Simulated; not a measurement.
# Simulated STM of Rh(533)

Wanted: filled- and empty-state images of Rh(533).

Method: plane-wave DFT, PBE, built-in PAW, in the first sound run; inputs show where later runs differ.

**1. The structure**

The cell holds 11 atoms: 11 Rh. Its edges and angles: a = 2.687 Å, b = 8.912 Å, c = 22.795 Å, α = 90.0°, β = 90.0°, γ = 98.7°. Vacuum lies along c.

**2. Relaxation**

The structure is relaxed first, because levels and dipoles at a surface follow the positions of the outer atoms.

input.yaml reads:

```yaml
crystal:
  lattice:
    - [2.68700577, 0.0, 0.0]
    - [-1.34350288, 8.80993757, 0.0]
    - [0.0, 0.0, 22.7949456726]
  atoms:
    - { symbol: Rh, position: [0.11627907, 0.23255814, 0.3728896801] }
    - { symbol: Rh, position: [0.48837209, 0.97674419, 0.3983117441] }
    - { symbol: Rh, position: [0.86046512, 0.72093023, 0.4237338081] }
    - { symbol: Rh, position: [0.23255814, 0.46511628, 0.449155872] }
    - { symbol: Rh, position: [0.60465116, 0.20930233, 0.474577936] }
    - { symbol: Rh, position: [0.97674419, 0.95348837, 0.5] }
    - { symbol: Rh, position: [0.34883721, 0.69767442, 0.525422064] }
    - { symbol: Rh, position: [0.72093023, 0.44186047, 0.550844128] }
    - { symbol: Rh, position: [0.09302326, 0.18604651, 0.5762661919] }
    - { symbol: Rh, position: [0.46511628, 0.93023256, 0.6016882559] }
    - { symbol: Rh, position: [0.8372093, 0.6744186, 0.6271103199] }
kpoints:
  mp_grid: { grid: [10, 3, 1] }
hamiltonian:
  xc: pbe
scf:
  occupations: { method: fermi_dirac, width: 0.1 }
  convergence: { dr2_threshold: 1.0e-08 }
efield:
  axis: 3
  dipole_correction: true
  ramp_position: 0.97
  ramp_width: 0.06
relax:
  f_tol: 0.015
  max_steps: 90
  constraints: [{ sites: [0, 1, 2] }]
output:
  write_potential: true
  write_density: true
  volumetric_format: npy
```

Run with:

```bash
> dft run input.yaml --threads 4 --pin off --max-ram 6144MiB --backend cpu --events-out ev --progress --plain --runs-dir out
```

Numbers of over 12 decimals in the logs are rounded to 6 here.

Log:

```text
Warning: crystal.symmetry: narrowed to the stabiliser of the k-point mesh — unitary ops 2 → 1; excluded 1 operation that carries a point of the 10×3×1 mesh (shift [0, 0, 0]) off the mesh (the run samples exactly the mesh kpoints.mp_grid names, as under crystal.symmetry.detect: false, and its converged state has the mesh's symmetry, not the crystal's; ε∞, the Born charges and the force constants of a linear response (`dielectric:` by the response, `phonons.method: dfpt`) are averaged over those of the crystal's operations that the state keeps within a tolerance, where `mesh_tensors`, `unaveraged_element` or `gamma_mean_max_change_ev_ang2` stands beside them; [rest of the remark cut]
Engine: dft, aarch64-unknown-linux-gnu
Pseudopotentials: kind: paw
Pseudopotential: Rh, paw, valence charge 17, recommended cutoff 420 eV (normal), Rh.paw
Functional definition: PBE
  parameter kappa = 0.804
  parameter beta = 0.066725
  exchange = pbe_x(kappa = kappa, mu = beta*pi^2/3)
  correlation = pbe_c(beta = beta)
Crystal: 11 atoms, lattice volume = 539.610 Å³
Basis set: ecut = 420 eV, 10621 PW (Γ), exchange–correlation on 36×120×320 points (8 copies of the dense FFT grid, shifted against one another)
Bands: 113, of which v1, the nominal top of the filled ones, is band 94 counted from 1 (93 counted from 0)
Symmetry: 1 space group operations
k-points: 16 of 30 (time reversal used)
Non-local potential: Rh, projectors of the file, l = 0: 3, l = 1: 2, l = 2: 2, l = 3: 1
PAW form: soft (Blöchl's): semilocal exchange-correlation on the pseudo side does not see the compensation charge
PAW one-centre angular grid: Rh, 590 points (default); XC on 64 Gauss nodes
Initial density: superposition of atomic densities (neutral atoms: chi_scale 0, normalization atom), corrected by the library's trained network
Initial wavefunctions: pseudopotential atomic-orbital guess
Functional: x = pbe(κ = 0.804, μ = 0.219515), c = pbe(β = 0.066725)
SCF iter   1: F=—  HF=-70425.115277 eV  |F-HF|=—  |Δ(HF+E_count)|=         —  Δρ=5.57e-3  dr2=2.10e-1  ethr=1.77e-3  p=0.000 e·Å  D=6.31e-10 V/Å  ΔV_dip=-0.00 eV  dr2_dipole=4.72e-8  V_vac-E_F(+/−)=4.72/4.72 eV  ⟨swp⟩=8.9  Hψ=8408  notcnv=0  defer=22
efield: sawtooth ramp at fractional position 0.9700 (set: `efield.ramp_position`, or a place that a band, a saddle search or an elastic batch's reference lends), width 0.0600; the density the first Hamiltonian is built on has a dipole p = 0.000 e·Å; the dipole correction subtracts the counter field D = 6.31e-10 V/Å, which shifts the + side's vacuum level by -0.00 eV against the − side's; the planar-averaged density in the ramp window peaks in size at 7.1e-6 e/Å³
preconditioner: auto → LDOS  [metal: Δε(μ)=0.002 eV  Ē_g=5.125 eV  σ=0.100 eV  W_gap=0.00  n_scr=82 (ndim 8)  ℏωp=15.9 eV  f_vac=0.644  D(μ)=22.11/eV (n_scr^D=180)  β→1.0]
SCF iter   2: F=—  HF=-70425.121470 eV  |F-HF|=—  |Δ(HF+E_count)|=   6.19e-3  Δρ=2.87e-3  dr2=2.70e-2  ethr=1.13e-4  p=0.000 e·Å  D=7.64e-6 V/Å  ΔV_dip=-0.00 eV  dr2_dipole=3.82e-9  V_vac-E_F(+/−)=4.87/4.87 eV  ⟨swp⟩=2.4  Hψ=3207  notcnv=0  defer=33
SCF iter   3: F=—  HF=-70425.117862 eV  |F-HF|=—  |Δ(HF+E_count)|=   3.61e-3  Δρ=1.05e-3  dr2=1.66e-2  ethr=1.44e-5  p=0.000 e·Å  D=7.38e-6 V/Å  ΔV_dip=-0.00 eV  dr2_dipole=8.00e-8  V_vac-E_F(+/−)=4.86/4.86 eV  ⟨swp⟩=2.8  Hψ=3600  notcnv=0  defer=33
SCF iter   4: F=—  HF=-70425.116642 eV  |F-HF|=—  |Δ(HF+E_count)|=   1.22e-3  Δρ=6.26e-4  dr2=3.57e-3  ethr=8.90e-6  p=0.000 e·Å  D=1.72e-6 V/Å  ΔV_dip=-0.00 eV  dr2_dipole=1.72e-8  V_vac-E_F(+/−)=4.87/4.87 eV  ⟨swp⟩=1.9  Hψ=2160  notcnv=0  defer=33
SCF iter   5: F=—  HF=-70425.116524 eV  |F-HF|=—  |Δ(HF+E_count)|=   1.17e-4  Δρ=1.64e-4  dr2=4.20e-4  ethr=1.91e-6  p=0.000 e·Å  D=2.62e-6 V/Å  ΔV_dip=-0.00 eV  dr2_dipole=3.01e-10  V_vac-E_F(+/−)=4.88/4.88 eV  ⟨swp⟩=1.6  Hψ=2088  notcnv=0  defer=33
SCF iter   6: F=—  HF=-70425.116573 eV  |F-HF|=—  |Δ(HF+E_count)|=   4.87e-5  Δρ=4.12e-5  dr2=1.50e-5  ethr=2.25e-7  p=0.000 e·Å  D=6.25e-7 V/Å  ΔV_dip=-0.00 eV  dr2_dipole=1.64e-10  V_vac-E_F(+/−)=4.88/4.88 eV  ⟨swp⟩=1.8  Hψ=2279  notcnv=0  defer=33
SCF iter   7: F=—  HF=-70425.116416 eV  |F-HF|=—  |Δ(HF+E_count)|=   1.57e-4  Δρ=1.54e-5  dr2=1.74e-6  ethr=8.00e-9  p=0.000 e·Å  D=6.24e-7 V/Å  ΔV_dip=-0.00 eV  dr2_dipole=2.35e-10  V_vac-E_F(+/−)=4.88/4.88 eV  ⟨swp⟩=2.4  Hψ=2972  notcnv=0  defer=33
SCF iter   8: F=—  HF=-70425.116419 eV  |F-HF|=—  |Δ(HF+E_count)|=   2.91e-6  Δρ=6.04e-6  dr2=2.67e-7  ethr=9.30e-10  p=0.000 e·Å  D=9.51e-8 V/Å  ΔV_dip=-0.00 eV  dr2_dipole=2.46e-11  V_vac-E_F(+/−)=4.88/4.88 eV  ⟨swp⟩=2.0  Hψ=2586  notcnv=0  defer=33
SCF iter   9: F=—  HF=-70425.116420 eV  |F-HF|=—  |Δ(HF+E_count)|=   4.64e-7  Δρ=2.30e-6  dr2=5.11e-8  ethr=1.43e-10  p=0.000 e·Å  D=1.41e-7 V/Å  ΔV_dip=-0.00 eV  dr2_dipole=1.61e-11  V_vac-E_F(+/−)=4.88/4.88 eV  ⟨swp⟩=2.1  Hψ=2667  notcnv=0  defer=33
SCF iter  10: F=-70425.116420 eV  HF=-70425.116420 eV  |F-HF|=5.29e-8  |Δ(HF+E_count)|=   1.44e-7  Δρ=1.05e-6  dr2=7.80e-9  ethr=5.35e-12  p=0.000 e·Å  D=1.02e-9 V/Å  ΔV_dip=-0.00 eV  dr2_dipole=6.63e-13  V_vac-E_F(+/−)=4.88/4.88 eV  ⟨swp⟩=9.9  Hψ=13015  notcnv=0
SCF 1 converged in 10 iterations: F = -70425.116420 eV  dr2 = 7.80e-9
  greatest PAW one-centre occupation: 1.000 electrons in one spin orbital (limit 2), on the Rh atom at site 4 (counted from 0), in its partial waves of l = 0
relax step   1: F+E_penalty+E_count = -70425.11641986 eV  Δ(F+E_penalty+E_count) = +0.000e0 eV  max|allowed force component| = 6.725e-1 eV/Å  Δτ_max = 0.0000 Å  (10 SCF iters, accepted)
Initial density: handed on by an earlier stage of this run
Initial wavefunctions: those handed on with the density
iter 1 solved again at ethr=2.58e-3 eV; its pass at ethr=3.10e-3 eV (dr2=4.83e0 eV) is discarded
SCF iter   1: F=—  HF=-70425.322976 eV  |F-HF|=—  |Δ(HF+E_count)|=         —  Δρ=1.65e-2  dr2=4.84e0  ethr=2.58e-3  p=-0.000 e·Å  D=-3.83e-7 V/Å  ΔV_dip=0.00 eV  dr2_dipole=9.82e-1  V_vac-E_F(+/−)=4.84/4.84 eV  ⟨swp⟩=1.0  Hψ=6640  notcnv=0  defer=26
efield: sawtooth ramp at fractional position 0.9700 (set: `efield.ramp_position`, or a place that a band, a saddle search or an elastic batch's reference lends), width 0.0600; the density the first Hamiltonian is built on has a dipole p = -0.000 e·Å; the dipole correction subtracts the counter field D = -3.83e-7 V/Å, which shifts the + side's vacuum level by +0.00 eV against the − side's; the planar-averaged density in the ramp window peaks in size at 8.2e-7 e/Å³
[...]
SCF iter   7: F=—  HF=-70425.202995 eV  |F-HF|=—  |Δ(HF+E_count)|=   1.76e-4  Δρ=9.84e-6  dr2=1.35e-6  ethr=7.54e-9  p=-0.003 e·Å  D=-8.92e-4 V/Å  ΔV_dip=0.02 eV  dr2_dipole=1.08e-7  V_vac-E_F(+/−)=4.87/4.85 eV  ⟨swp⟩=1.8  Hψ=2020  notcnv=0  defer=40
SCF iter   8: F=—  HF=-70425.202997 eV  |F-HF|=—  |Δ(HF+E_count)|=   1.30e-6  Δρ=3.28e-6  dr2=6.77e-8  ethr=7.23e-10  p=-0.003 e·Å  D=-8.82e-4 V/Å  ΔV_dip=0.02 eV  dr2_dipole=7.05e-9  V_vac-E_F(+/−)=4.87/4.85 eV  ⟨swp⟩=1.9  Hψ=2431  notcnv=0  defer=40
SCF iter   9: F=-70425.202997 eV  HF=-70425.202997 eV  |F-HF|=4.13e-8  |Δ(HF+E_count)|=   4.81e-7  Δρ=7.41e-7  dr2=5.29e-9  ethr=5.35e-12  p=-0.003 e·Å  D=-8.80e-4 V/Å  ΔV_dip=0.02 eV  dr2_dipole=5.96e-10  V_vac-E_F(+/−)=4.87/4.85 eV  ⟨swp⟩=10.2  Hψ=13516  notcnv=0
SCF 3 converged in 9 iterations: F = -70425.202997 eV  dr2 = 5.29e-9
relax step   3: F+E_penalty+E_count = -70425.20299711 eV  Δ(F+E_penalty+E_count) = -1.657e-2 eV  max|allowed force component| = 2.792e-2 eV/Å  Δτ_max = 0.0615 Å  (9 SCF iters, accepted)
SCF iter   1: F=—  HF=-70425.203514 eV  |F-HF|=—  |Δ(HF+E_count)|=         —  Δρ=3.86e-4  dr2=4.67e-4  ethr=2.49e-5  p=-0.003 e·Å  D=-8.80e-4 V/Å  ΔV_dip=0.02 eV  dr2_dipole=8.57e-6  V_vac-E_F(+/−)=4.87/4.85 eV  ⟨swp⟩=2.1  Hψ=3035  notcnv=0  defer=40
efield: sawtooth ramp at fractional position 0.9700 (set: `efield.ramp_position`, or a place that a band, a saddle search or an elastic batch's reference lends), width 0.0600; the density the first Hamiltonian is built on has a dipole p = -0.003 e·Å; the dipole correction subtracts the counter field D = -8.80e-4 V/Å, which shifts the + side's vacuum level by +0.02 eV against the − side's; the planar-averaged density in the ramp window peaks in size at 3.1e-6 e/Å³
preconditioner: auto → LDOS  [metal: Δε(μ)=0.008 eV  Ē_g=5.229 eV  σ=0.100 eV  W_gap=0.02  n_scr=82 (ndim 8)  ℏωp=15.9 eV  f_vac=0.648  D(μ)=20.86/eV (n_scr^D=168)  β→1.0]
SCF iter   2: F=—  HF=-70425.203471 eV  |F-HF|=—  |Δ(HF+E_count)|=   4.30e-5  Δρ=1.55e-4  dr2=7.42e-5  ethr=2.50e-7  p=-0.003 e·Å  D=-9.10e-4 V/Å  ΔV_dip=0.02 eV  dr2_dipole=5.56e-10  V_vac-E_F(+/−)=4.87/4.85 eV  ⟨swp⟩=3.1  Hψ=4395  notcnv=0  defer=40
SCF iter   3: F=—  HF=-70425.203411 eV  |F-HF|=—  |Δ(HF+E_count)|=   5.97e-5  Δρ=4.75e-5  dr2=1.11e-5  ethr=3.97e-8  p=-0.003 e·Å  D=-8.94e-4 V/Å  ΔV_dip=0.02 eV  dr2_dipole=1.32e-8  V_vac-E_F(+/−)=4.87/4.85 eV  ⟨swp⟩=2.3  Hψ=3041  notcnv=0  defer=40
SCF iter   4: F=—  HF=-70425.203233 eV  |F-HF|=—  |Δ(HF+E_count)|=   1.78e-4  Δρ=1.34e-5  dr2=1.32e-6  ethr=5.93e-9  p=-0.003 e·Å  D=-9.04e-4 V/Å  ΔV_dip=0.02 eV  dr2_dipole=1.12e-8  V_vac-E_F(+/−)=4.87/4.85 eV  ⟨swp⟩=2.7  Hψ=3366  notcnv=0  defer=40
SCF iter   5: F=—  HF=-70425.203233 eV  |F-HF|=—  |Δ(HF+E_count)|=   3.41e-7  Δρ=4.81e-6  dr2=2.62e-7  ethr=7.08e-10  p=-0.003 e·Å  D=-9.03e-4 V/Å  ΔV_dip=0.02 eV  dr2_dipole=7.93e-11  V_vac-E_F(+/−)=4.87/4.85 eV  ⟨swp⟩=2.6  Hψ=2869  notcnv=0  defer=40
SCF iter   6: F=—  HF=-70425.203234 eV  |F-HF|=—  |Δ(HF+E_count)|=   3.84e-7  Δρ=2.14e-6  dr2=4.31e-8  ethr=1.40e-10  p=-0.003 e·Å  D=-9.04e-4 V/Å  ΔV_dip=0.02 eV  dr2_dipole=3.02e-13  V_vac-E_F(+/−)=4.87/4.85 eV  ⟨swp⟩=2.2  Hψ=2661  notcnv=0  defer=40
SCF iter   7: F=-70425.203234 eV  HF=-70425.203234 eV  |F-HF|=3.50e-8  |Δ(HF+E_count)|=   1.24e-7  Δρ=7.72e-7  dr2=6.75e-9  ethr=5.35e-12  p=-0.003 e·Å  D=-9.05e-4 V/Å  ΔV_dip=0.02 eV  dr2_dipole=1.89e-11  V_vac-E_F(+/−)=4.87/4.85 eV  ⟨swp⟩=9.7  Hψ=12530  notcnv=0
SCF 4 converged in 7 iterations: F = -70425.203234 eV  dr2 = 6.75e-9
relax step   4: F+E_penalty+E_count = -70425.20323380 eV  Δ(F+E_penalty+E_count) = -2.367e-4 eV  max|allowed force component| = 8.292e-3 eV/Å  Δτ_max = 0.0062 Å  (7 SCF iters, accepted)
NSCF: frozen V_eff on 16 k-points
the band table was solved once a step of the walk had ended and its energy, with any forces and stress, was formed, with the checks that follow a solve (9532 applications of the Hamiltonian). They found nothing against the state; the energy, forces and stress were not computed again (output.eigenvalues in the input reference)
WARN: The input density's exchange-correlation potential varies sharply where the density is thin. Do not read a vacuum level from v_tot or v_xc, or from such a field of the output density. On a cell that repeats whose density bears no net charge and no dipole along the vacuum's axis use v_es (v_loc + v_h of the components); under efield.dipole_correction with no amplitude use v_es + v_field, which holds any external [...]
SCF converged after 7 iterations
Free energy (F): -70425.203234 eV
Harris-Foulkes:  -70425.203234 eV  (|F-HF|=3.50e-8)
Internal energy: -70424.521700 eV  (E = F + TS)
E sigma→0 (E₀):  -70424.862467 eV
Entropy (-TS):   -0.681533 eV (-61.958 meV/atom)
Fermi energy:    2.776570 eV
Dipole field:    D = -0.000902 V/Å  (p = -0.002689 e·Å, saw-weighted, corrected)
Work function:   Φ+ = 4.8725 eV   Φ− = 4.8519 eV
Levels:          The Fermi level and band energies are counted from a zero that moves with the ramp; work functions are not
--- Per-component energies (eV) ---
  E_band       = -4539.937209
  E_kinetic    = 6296.046526
  E_local      = -284139.531909  (includes V_loc(G=0)·N_el)
  E_nonlocal   = 3914.546811
  E_hartree    = 137713.902503
  E_xc         = -2429.851806
  E_vxc        = -3048.770589  (∫ρ·V_xc dr)
  E_paw        = -39461.074839  (= ΣΔE_a)
  E_vpaw       = -2990.027876  (= ΣTr[D̂ρ^β])
  E_aug_tail   = 0.009392  (compensation charges beyond the density's cutoff)
  E_efield     = 0.000001  (sawtooth field / dipole correction)
  E_vefield    = -0.008001  (∫n·V_field dr)
  E_ewald      = 107681.431621
  E_smearing   = -0.681533  (= −TS)
  E_closure    = -0.000000  (closes the sum)
  Σ components = -70425.203234   (vs F -70425.203234, Δ=0.00e0)
--- Forces (eV/Å), atoms counted from 1 ---
  atom   1  Rh     0.00070956    -0.21402846     0.28943602
  atom   2  Rh    -0.00073819     0.01468057    -0.16679435
  atom   3  Rh     0.00027285     0.19688567    -0.11541117
  atom   4  Rh     0.00002070     0.00170376    -0.00721644
  atom   5  Rh    -0.00021343    -0.00398781    -0.00270397
  atom   6  Rh     0.00004662    -0.00046568     0.00392577
  atom   7  Rh     0.00010378    -0.00051797    -0.00645623
  atom   8  Rh     0.00007856    -0.00188485     0.00829176
  atom   9  Rh    -0.00021096     0.00683988    -0.00433063
  atom  10  Rh    -0.00004856    -0.00239280     0.00141894
  atom  11  Rh    -0.00002199     0.00318230    -0.00016475
  max |Σ_I F_I| component: 1.46e-5 eV/Å
--- Band table (eV; the first three rows and the last of 16) ---
  k-point 0: bands = [... 90 lower, 2.2025, 2.3669, 2.4073, 2.4506, 2.7288, 2.7754, 2.8466, 2.8801, ... 15 higher]
  k-point 1: bands = [... 90 lower, 2.4070, 2.4833, 2.4872, 2.5561, 2.7238, 2.8551, 2.9750, 3.0104, ... 15 higher]
  k-point 2: bands = [... 90 lower, 2.0512, 2.3112, 2.3617, 2.6166, 2.6535, 2.7481, 2.8446, 2.9561, ... 15 higher]
  k-point 15: bands = [... 90 lower, 3.0520, 3.1136, 3.1371, 3.2594, 3.4419, 3.5116, 3.5816, 3.7171, ... 15 higher]
--- Relaxed structure (4 steps of the walk, 4 accepted, 0 SCFs on fresh bases) ---
  F+E_penalty+E_count = -70425.20323380 eV   max|allowed force component| = 8.292e-3 eV/Å
  atoms:
    - { symbol: Rh, position: [0.116279, 0.232558, 0.3728896801] }
    - { symbol: Rh, position: [0.488372, 0.976744, 0.398312] }
    - { symbol: Rh, position: [0.860465115, 0.720930, 0.4237338081] }
    - { symbol: Rh, position: [0.233034, 0.466983, 0.445823] }
    - { symbol: Rh, position: [0.606400, 0.213300, 0.472114] }
    - { symbol: Rh, position: [0.976851, 0.953502, 0.498243] }
    - { symbol: Rh, position: [0.347355, 0.693786, 0.523360] }
    - { symbol: Rh, position: [0.720661, 0.439681, 0.550134] }
    - { symbol: Rh, position: [0.092651, 0.184622, 0.572432] }
    - { symbol: Rh, position: [0.466111, 0.931537, 0.598667] }
    - { symbol: Rh, position: [0.839820, 0.679154, 0.621383] }
```

Run time: 2.1 min. Hardware: 4 threads of Arm Neoverse V2, shared host; peak memory 1.7 GiB; 7.9 min of CPU time.

Step by step:

| step | energy less that of the first step (eV) | largest force component (eV/Å) |
| --- | --- | --- |
| 1 | 0.0000 | 0.6725 |
| 2 | -0.0700 | 0.4021 |
| 3 | -0.0866 | 0.0279 |
| 4 | -0.0868 | 0.0083 |

The atoms that moved most (Å):

| atom | dx | dy | dz | length |
| --- | --- | --- | --- | --- |
| Rh11 | 0.001 | 0.042 | -0.131 | 0.137 |
| Rh9 | 0.001 | -0.013 | -0.087 | 0.088 |
| Rh4 | -0.001 | 0.016 | -0.076 | 0.078 |
| Rh10 | 0.001 | 0.011 | -0.069 | 0.070 |
| Rh5 | -0.001 | 0.035 | -0.056 | 0.066 |
| Rh7 | 0.001 | -0.034 | -0.047 | 0.058 |
| Rh6 | 0.000 | 0.000 | -0.040 | 0.040 |
| Rh8 | 0.002 | -0.019 | -0.016 | 0.025 |

This step gave:

| Item | Value |
| --- | --- |
| energy at zero smearing | -70424.8625 eV |
| work function, upper face | 4.872 eV |
| work function, lower face | 4.852 eV |
| dipole along the normal | -0.002689 e·Å |
| step between the vacuum levels | 0.02055 eV |

The relaxation took 4 steps and lowered the energy by 0.087 eV; the largest force on the free atoms ends at 0.0083 eV/Å.

The work function of the upper face is 4.87 eV.

(Continued in part 2 of 3.)

[Logs are printed without paths, hosts, clocks, repeated set-up lines and the standing remarks that a program may print on its own settings, such as how far it seeks lower states.]

[Hosts, paths, dates, database ids (printed as entryN), source tags and the programs' standing remarks are cut or masked in the printed files.]
